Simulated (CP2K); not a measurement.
# Inner-shell spectrum of carboxyoxirane

Aim: the absorption lines of gas-phase carboxyoxirane (C K edge), atom by atom, and how they depend on functional, basis and the core-level correction.

Program: CP2K 2026.2. Level of theory: linear-response TDDFT with core-valence separation, all-electron GAPW. Results are calculated unless marked as measured.

## Step 1: Starting point

Bond lengths: O1–C2 1.220 Å, C2–O3 1.349 Å, C2–C4 1.472 Å, C4–C5 1.507 Å, C4–O6 1.441 Å, C5–O6 1.432 Å, O3–H7 0.980 Å, C4–H8 1.082 Å, C5–H9 1.082 Å, C5–H10 1.083 Å. Angles: O1–C2–O3 121.5°, O1–C2–C4 124.2°, O3–C2–C4 114.2°, C2–O3–H7 103.5°, C2–C4–C5 122.2°, C2–C4–O6 114.5°, C2–C4–H8 114.9°, C5–C4–O6 58.1°, C5–C4–H8 117.9°, O6–C4–H8 116.7°, C4–C5–O6 58.6°, C4–C5–H9 118.2°, C4–C5–H10 119.2°, O6–C5–H9 117.6°.

## Step 2: Relaxing the start structure

The start structure is a rough guess, built from the bonding pattern.

Contents of run.inp:

```
&GLOBAL
  PROJECT mol
  RUN_TYPE GEO_OPT
  PRINT_LEVEL LOW
  PREFERRED_DIAG_LIBRARY SCALAPACK
&END GLOBAL
&MOTION
  &GEO_OPT
    OPTIMIZER BFGS
    MAX_ITER 60
    MAX_FORCE 6.0E-4
    MAX_DR 6.0E-3
    RMS_DR 3.0E-3
  &END GEO_OPT
&END MOTION
&FORCE_EVAL
  &DFT
    BASIS_SET_FILE_NAME BASIS_MOLOPT_UZH
    POTENTIAL_FILE_NAME POTENTIAL_UZH
    CHARGE 0
    &MGRID
      CUTOFF 320
      REL_CUTOFF 40
    &END MGRID
    &SCF
      EPS_SCF 1.0E-6
      MAX_SCF 60
    &END SCF
    &XC
      &XC_FUNCTIONAL PBE
      &END XC_FUNCTIONAL
    &END XC
  &END DFT
  &SUBSYS
    &CELL
      ABC 12 12 12
      PERIODIC XYZ
    &END CELL
    &TOPOLOGY
      &CENTER_COORDINATES
      &END CENTER_COORDINATES
    &END TOPOLOGY
    &COORD
      O     1.740300   -1.358100    0.553700
      C     1.010700   -0.529900    0.034400
      O     1.504600    0.463400   -0.733500
      C    -0.457500   -0.543400    0.132700
      C    -1.280000    0.716600    0.049300
      O    -0.984100    0.102000    1.308400
      H     2.474100    0.328200   -0.686100
      H    -0.925100   -1.474000   -0.162100
      H    -2.295300    0.641300   -0.318400
      H    -0.787600    1.654000   -0.178400
    &END COORD
    &KIND O
      BASIS_SET TZV2P-MOLOPT-PBE-GTH-q6
      POTENTIAL GTH-PBE-q6
    &END KIND
    &KIND C
      BASIS_SET TZV2P-MOLOPT-PBE-GTH-q4
      POTENTIAL GTH-PBE-q4
    &END KIND
    &KIND H
      BASIS_SET TZV2P-MOLOPT-PBE-GTH-q1
      POTENTIAL GTH-PBE-q1
    &END KIND
  &END SUBSYS
&END FORCE_EVAL
```

Launch:

```sh
$ OMP_NUM_THREADS=2 cp2k.psmp -i run.inp -o run.out
```

Numbers of over 12 decimals in the logs are rounded to 6 here.

The log of the run:

```text
 [... set-up and first SCF ...]
    16 DIIS/Diag.  0.23E-05    0.9     0.00000087       -67.4717718567 -8.10E-13
  *** SCF run converged in    16 steps ***
  Electronic density on regular grids:        -33.9999999971        0.0000000029
  Core density on regular grids:               33.9999999984       -0.0000000016
  Total charge density on r-space grids:        0.0000000013
  Total charge density g-space grids:           0.0000000013
  Overlap energy of the core charge distribution:               1.6066e-06
[...]
Total charge density on r-space grids:        0.0000000860
  Total charge density g-space grids:           0.0000000860
  Overlap energy of the core charge distribution:               1.34517e-06
  Self energy of the core charge distribution:               -170.245365
  Core Hamiltonian energy:                                     49.917138
  Hartree energy:                                              69.959999
  Exchange-correlation energy:                                -17.108136
  Total energy:                                               -67.476363
 ENERGY| Total FORCE_EVAL ( QS ) energy [hartree]            -67.476363
```

Elapsed: 7.6 min, on 2 threads of Arm Neoverse V2, shared host; peak memory 1 GiB.

The optimisation converged. Bond lengths (Å): O1–C2 1.218, C2–O3 1.373, C2–C4 1.506, C4–C5 1.471, C4–O6 1.452, C5–O6 1.452, O–H 0.981, C–H 1.092.

## Step 3: C K edge, PBEh(45%), aug-cc-pVDZ

One atom of each bonding pattern is excited: C2 (bonded to C and 2 O), C4 (bonded to 2 C, O and H) and C5 (bonded to C, O and 2 H).

Contents of run.inp:

```
&GLOBAL
  PROJECT mol
  RUN_TYPE ENERGY
  PRINT_LEVEL LOW
  PREFERRED_DIAG_LIBRARY SCALAPACK
&END GLOBAL
&FORCE_EVAL
  &DFT
    BASIS_SET_FILE_NAME EMSL_BASIS_SETS
    POTENTIAL_FILE_NAME POTENTIAL
    AUTO_BASIS RI_XAS MEDIUM
    CHARGE 0
    &MGRID
      CUTOFF 300
      REL_CUTOFF 50
      NGRIDS 5
    &END MGRID
    &QS
      METHOD GAPW
    &END QS
    &POISSON
      PERIODIC NONE
      PSOLVER WAVELET
    &END POISSON
    &SCF
      SCF_GUESS ATOMIC
      EPS_SCF 1.0E-07
      MAX_SCF 60
    &END SCF
    &XC
      &XC_FUNCTIONAL
        &HYB_GGA_XC_PBEH
          _BETA 0.45
        &END HYB_GGA_XC_PBEH
      &END XC_FUNCTIONAL
      &HF
        FRACTION 0.45
        &MEMORY
          MAX_MEMORY 4800
        &END MEMORY
      &END HF
    &END XC
    &XAS_TDP
      &DONOR_STATES
        DEFINE_EXCITED BY_INDEX
        ATOM_LIST 2 4 5
        STATE_TYPES 1s 1s 1s
        N_SEARCH 6
        LOCALIZE
      &END DONOR_STATES
      TAMM_DANCOFF T
      N_EXCITED 30
      GRID C 150 200
      &KERNEL
        RI_REGION 3
        &XC_FUNCTIONAL
          &HYB_GGA_XC_PBEH
            _BETA 0.45
          &END HYB_GGA_XC_PBEH
        &END XC_FUNCTIONAL
        &EXACT_EXCHANGE
          FRACTION 0.45
        &END EXACT_EXCHANGE
      &END KERNEL
    &END XAS_TDP
    &LOCALIZE
    &END LOCALIZE
  &END DFT
  &SUBSYS
    &CELL
      ABC 13 13 13
      PERIODIC NONE
    &END CELL
    &TOPOLOGY
      &CENTER_COORDINATES
      &END CENTER_COORDINATES
    &END TOPOLOGY
    &COORD
      O     1.796785   -1.277314    0.580097
      C     1.060719   -0.469751    0.042156
      O     1.509921    0.573669   -0.729390
      C    -0.437435   -0.540789    0.183604
      C    -1.338086    0.594806   -0.064709
      O    -0.964629    0.235946    1.291685
      H     2.488679    0.521877   -0.692901
      H    -0.815573   -1.565134    0.135713
      H    -2.380301    0.389596   -0.322060
      H    -0.920082    1.537094   -0.424196
    &END COORD
    &KIND O
      BASIS_SET aug-cc-pVDZ
      POTENTIAL ALL
    &END KIND
    &KIND C
      BASIS_SET aug-cc-pVDZ
      POTENTIAL ALL
    &END KIND
    &KIND H
      BASIS_SET aug-cc-pVDZ
      POTENTIAL ALL
    &END KIND
  &END SUBSYS
&END FORCE_EVAL
```

The log of the run:

```text
[banner, memory and clock lines left out]
 [... set-up lines ...]
 [... banner ...]
 TOTAL NUMBERS AND MAXIMUM NUMBERS
  Total number of            - Atomic kinds:                                   3
                             - Atoms:                                         10
                             - Shell sets:                                    68
                             - Shells:                                        74
                             - Primitive Cartesian functions:                130
                             - Cartesian basis functions:                    186
                             - Spherical basis functions:                    174
  Maximum angular momentum of the orbital basis functions:                     2
 SCF PARAMETERS         Density guess:                                    ATOMIC
                        max_scf:                                              60
                        max_scf_history:                                       0
                        max_diis:                                              4
                        eps_scf:                                        1.00E-07
                        eps_scf_history:                                0.00E+00
                        eps_diis:                                       1.00E-01
                        eps_eigval:                                     1.00E-05
                        level_shift [a.u.]:                             0.000000
                        Mixing method:                           DIRECT_P_MIXING
                        No outer SCF
 Extrapolation method: initial_guess
 Number of electrons:                                                         46
 Number of occupied orbitals:                                                 23
 Number of molecular orbitals:                                                23
 Number of orbital functions:                                                174
 Number of independent orbital functions:                                    174
 SCF WAVEFUNCTION OPTIMIZATION
  Step     Update method      Time    Convergence         Total energy    Change
     1 P_Mix/Diag. 0.40E+00    9.8     0.72151666      -343.4774278392 -3.43E+02
     2 P_Mix/Diag. 0.40E+00    2.3     0.40667764      -342.7064196975  7.71E-01
     3 P_Mix/Diag. 0.40E+00    2.4     0.22434662      -342.3678015574  3.39E-01
     4 P_Mix/Diag. 0.40E+00    2.4     0.12601749      -342.2112736953  1.57E-01
     5 P_Mix/Diag. 0.40E+00    2.4     0.07045973      -342.1346835553  7.66E-02
     6 DIIS/Diag.  0.44E-02    2.4     0.06568052      -342.0951673221  3.95E-02
     7 DIIS/Diag.  0.16E-02    2.4     0.00155758      -342.0455137931  4.97E-02
     8 DIIS/Diag.  0.87E-03    2.4     0.00310404      -342.0455180676 -4.27E-06
     9 DIIS/Diag.  0.84E-03    2.4     0.00081193      -342.0455205980 -2.53E-06
    10 DIIS/Diag.  0.40E-03    2.3     0.00051511      -342.0455208919 -2.94E-07
    11 DIIS/Diag.  0.72E-04    2.3     0.00003118      -342.0455210067 -1.15E-07
    12 DIIS/Diag.  0.28E-04    2.3     0.00001146      -342.0455210114 -4.75E-09
    13 DIIS/Diag.  0.15E-04    2.3     0.00000538      -342.0455210119 -4.27E-10
    14 DIIS/Diag.  0.39E-05    2.4     0.00000230      -342.0455210120 -1.55E-10
    15 DIIS/Diag.  0.26E-05    2.3     0.00000105      -342.0455210120 -1.56E-11
    16 DIIS/Diag.  0.12E-05    2.3     0.00000041      -342.0455210120 -3.07E-12
    17 DIIS/Diag.  0.49E-06    2.3     0.00000025      -342.0455210120 -1.08E-12
    18 DIIS/Diag.  0.17E-06    2.4     0.00000015      -342.0455210120  1.14E-13
    19 DIIS/Diag.  0.17E-06    2.3     0.00000006      -342.0455210120  0.00E+00
  *** SCF run converged in    19 steps ***
  Electronic density on regular grids:        -34.8759265676       11.1240734324
  Core density on regular grids:               46.0000000000       -0.0000000000
  Hard and soft densities (Lebedev):         -213.7709674559     -202.6468934077
  Total Rho_soft + Rho1_hard - Rho1_soft      -46.0000006158
  Total charge density (r-space):              -0.0000006158
  Total Rho_soft + Rho0_soft (g-space):        -0.0000007044
  Overlap energy of the core charge distribution:               4.40073e-06
  Self energy of the core charge distribution:               -311.710496
  Core Hamiltonian energy:                                    -39.713818
  Hartree energy:                                             101.400268
  Exchange-correlation energy:                                -10.430075
  Hartree-Fock Exchange energy:                               -18.706146
  GAPW| Exc from hard and soft atomic rho1:                   -13.967582
  GAPW| local Eh = 1 center integrals:                        -48.917677
  Total energy:                                              -342.045521
  !===========================================================================!
  !                              XAS TDP                                      !
  !    Starting TDDFPT driven X-rays absorption spectroscopy calculations     !
  !===========================================================================!
  # Create and initialize the XAS_TDP environment
 LOCALIZE| The spread relative to a set of orbitals is computed
 LOCALIZE| Orbitals to be localized: Those with index between          1 and        6
 LOCALIZE| Spread defined by the Berry phase operator
 LOCALIZE| Optimal unitary transformation generated by Jacobi algorithm
  XAS_TDP| Reference calculation: Restricted Closed-Shell Kohn-Sham
  XAS_TDP| Tamm-Dancoff Approximation (TDA): On
  XAS_TDP| Transition Dipole Representation: VELOCITY
  XAS_TDP| EPS_PGF_XAS: 1.0E-05 (= EPS_PGF_ORB)
  XAS_TDP| EPS_FILTER: 1.0E-10
  XAS_TDP| Radial Grid(s) Info: Kind,  na,  nr
                                   C, 150, 200
  XAS_TDP| RI Region's Radius:  3.00 Ang
  XAS_TDP| XC Kernel Functional(s) used for the kernel:
 [... set-up lines ...]
  XAS_TDP| Exact Exchange Kernel: Yes
  EXACT_EXCHANGE| Scale: 0.450
  EXACT_EXCHANGE| Potential : Coulomb
  EXACT_EXCHANGE| EPS_SCREENING: 1.0E-08
  XAS_TDP| Overlap matrix occupation:  1.00
  # Localizing core orbitals for better identification
    Spread Functional     sum_in -w_i ln(|z_in|^2)    sum_in w_i(1-|z_in|^2)
                          sum_in w_i(1-|z_in|^2)/n
    Initial Spread (Berry) :                 0.4605648693        0.4601441415
                                             0.0766906902
    Localization by iterative Jacobi rotation
    Localization  for spin   1 converged in      2 iterations
    Spread Functional     sum_in -w_i ln(|z_in|^2)    sum_in w_i(1-|z_in|^2)
                          sum_in w_i(1-|z_in|^2)/n
    Total Spread (Berry) :                   0.4556025279        0.4551926318
                                             0.0758654386
  # Diagonalize localized MOs wrt the KS matrix in the subspace of each excited
    atom for better donor state identification.
  # Assign the relevant subset of the    6  lowest energy MOs to excited atoms
                    Associated    Associated        Distance to   MO spread (Ang^2)
  Spin  MO index    atom index     atom kind    MO center (Ang)   -w_i ln(|z_ij|^2)
     1         4             2             C          1.043E-04           2.754E-02
     1         5             4             C          1.158E-04           2.756E-02
     1         6             5             C          1.271E-04           2.755E-02
  # Integrating the xc kernel on the atomic grids ...
      Excited atom, natoms in RI_REGION:
                 2                    9
                 4                    9
                 5                    8
  # Computing the RI 3-center Coulomb integrals ...
  # Computing the RI 3-center Exchange integrals for batch    1(/   2) of 2 atoms of kind: C
  # Start of calculations for donor state of type 1s for atom   4 of kind C
    The following localized MO(s) have been associated with the donor state(s)
    based on the overlap with the components of a minimal STO basis:
                                             Spin   MO index     overlap(sum)
                                                1          5          0.98965
    The next best overlap for spin 1 is 0.00000 for MO with index    1
    Mulliken population analysis retricted to the associated MO(s) yields:
                                                  Spin  MO index     charge
                                                     1         5      0.989
    Calculations done:
    First singlet XAS excitation energy (eV):                283.889094
  # Start of calculations for donor state of type 1s for atom   5 of kind C
    The following localized MO(s) have been associated with the donor state(s)
    based on the overlap with the components of a minimal STO basis:
                                             Spin   MO index     overlap(sum)
                                                1          6          0.99170
    The next best overlap for spin 1 is 0.00000 for MO with index    1
    Mulliken population analysis retricted to the associated MO(s) yields:
                                                  Spin  MO index     charge
                                                     1         6      0.992
    Calculations done:
    First singlet XAS excitation energy (eV):                284.597722
  # Computing the RI 3-center Exchange integrals for batch    2(/   2) of 1 atoms of kind: C
  # Start of calculations for donor state of type 1s for atom   2 of kind C
    The following localized MO(s) have been associated with the donor state(s)
    based on the overlap with the components of a minimal STO basis:
                                             Spin   MO index     overlap(sum)
                                                1          4          0.99510
    The next best overlap for spin 1 is 0.00000 for MO with index    1
    Mulliken population analysis retricted to the associated MO(s) yields:
                                                  Spin  MO index     charge
                                                     1         4      0.995
    Calculations done:
    First singlet XAS excitation energy (eV):                283.339019
  !===========================================================================!
  !     End of TDDFPT driven X-rays absorption spectroscopy calculations      !
  !===========================================================================!
 ENERGY| Total FORCE_EVAL ( QS ) energy [hartree]           -342.045521
```

Run time: 65 s. Hardware: 2 threads; peak memory 1.8 GiB; 1.9 min of CPU time.

174 basis functions. The leading line of an atom is its first one with 35 % of the strongest within 2.5 eV of its lowest line over the strength cut. The first lines with a strength over 0.0015, states within 0.01 eV together:

| atom | energy (eV) | states | strength, one atom |
| --- | --- | --- | --- |
| C2 (bonded to C and 2 O) | 283.34 | 1 | 0.0739 |
|  | 288.17 | 1 | 0.0043 |
|  | 289.55 | 1 | 0.0016 |
|  | 289.63 | 1 | 0.0031 |
|  | 289.90 | 1 | 0.0132 |
|  | 290.47 | 1 | 0.0050 |
|  | 290.99 | 1 | 0.0030 |
| C4 (bonded to 2 C, O and H) | 283.89 | 1 | 0.0218 |
|  | 286.05 | 1 | 0.0212 |
|  | 286.41 | 1 | 0.0202 |
|  | 286.83 | 1 | 0.0118 |
|  | 287.13 | 1 | 0.0110 |
|  | 287.31 | 1 | 0.0026 |
|  | 288.41 | 1 | 0.0020 |
| C5 (bonded to C, O and 2 H) | 284.60 | 1 | 0.0489 |
|  | 285.11 | 1 | 0.0076 |
|  | 285.76 | 1 | 0.0056 |
|  | 286.30 | 1 | 0.0202 |
|  | 287.43 | 1 | 0.0114 |
|  | 287.56 | 1 | 0.0076 |
|  | 288.00 | 1 | 0.0034 |

On this uncorrected scale the thresholds (GW2X ionisation energy less its shift, from the run below) lie at C2 290.4, C4 288.3 and C5 287.9 eV; lines above them are discretised continuum.

Broadened with Gaussians of full width 0.5 eV, alike atoms added (oscillator strength per eV; rows of zeros left out):

```
E (eV)    sum     C2     C4     C5
282.75  0.003  0.003  0.000  0.000
283.00  0.039  0.039  0.000  0.000
283.25  0.127  0.127  0.000  0.000
283.50  0.112  0.104  0.008  0.000
283.75  0.055  0.022  0.033  0.000
284.00  0.039  0.001  0.036  0.002
284.25  0.034  0.000  0.010  0.024
284.50  0.083  0.000  0.001  0.082
284.75  0.074  0.000  0.000  0.074
285.00  0.028  0.000  0.000  0.028
285.25  0.013  0.000  0.000  0.013
285.50  0.009  0.000  0.002  0.008
285.75  0.028  0.000  0.016  0.012
286.00  0.065  0.000  0.045  0.020
286.25  0.092  0.000  0.054  0.038
286.50  0.070  0.000  0.046  0.024
286.75  0.042  0.000  0.036  0.006
287.00  0.040  0.000  0.036  0.005
287.25  0.045  0.000  0.025  0.020
287.50  0.042  0.000  0.008  0.034
287.75  0.022  0.001  0.001  0.020
288.00  0.018  0.006  0.002  0.010
288.25  0.041  0.007  0.014  0.020
288.50  0.086  0.002  0.037  0.046
288.75  0.088  0.000  0.042  0.045
289.00  0.057  0.002  0.035  0.021
289.25  0.043  0.005  0.027  0.011
289.50  0.047  0.013  0.020  0.014
289.75  0.075  0.027  0.029  0.018
290.00  0.066  0.027  0.024  0.015
290.25  0.031  0.014  0.011  0.005
290.50  0.026  0.011  0.010  0.004
290.75  0.036  0.014  0.014  0.008
291.00  0.060  0.038  0.012  0.011
291.25  0.075  0.044  0.020  0.012
291.50  0.045  0.020  0.018  0.008
291.75  0.030  0.010  0.012  0.008
292.00  0.039  0.013  0.014  0.012
292.25  0.047  0.028  0.008  0.011
292.50  0.048  0.038  0.004  0.006
292.75  0.035  0.028  0.003  0.003
293.00  0.032  0.020  0.007  0.004
293.25  0.055  0.029  0.013  0.013
```

(Part 1 of 3 ends here.)

[Banner, clock and machine lines of the logs are left out without a mark of their own.]

[Logs are printed without paths, hosts, clocks, repeated set-up lines and the standing remarks that a program may print on its own settings, such as how far it seeks lower states.]

[Hosts, paths, dates, database ids (printed as entryN), source tags and the programs' standing remarks are cut or masked in the printed files.]
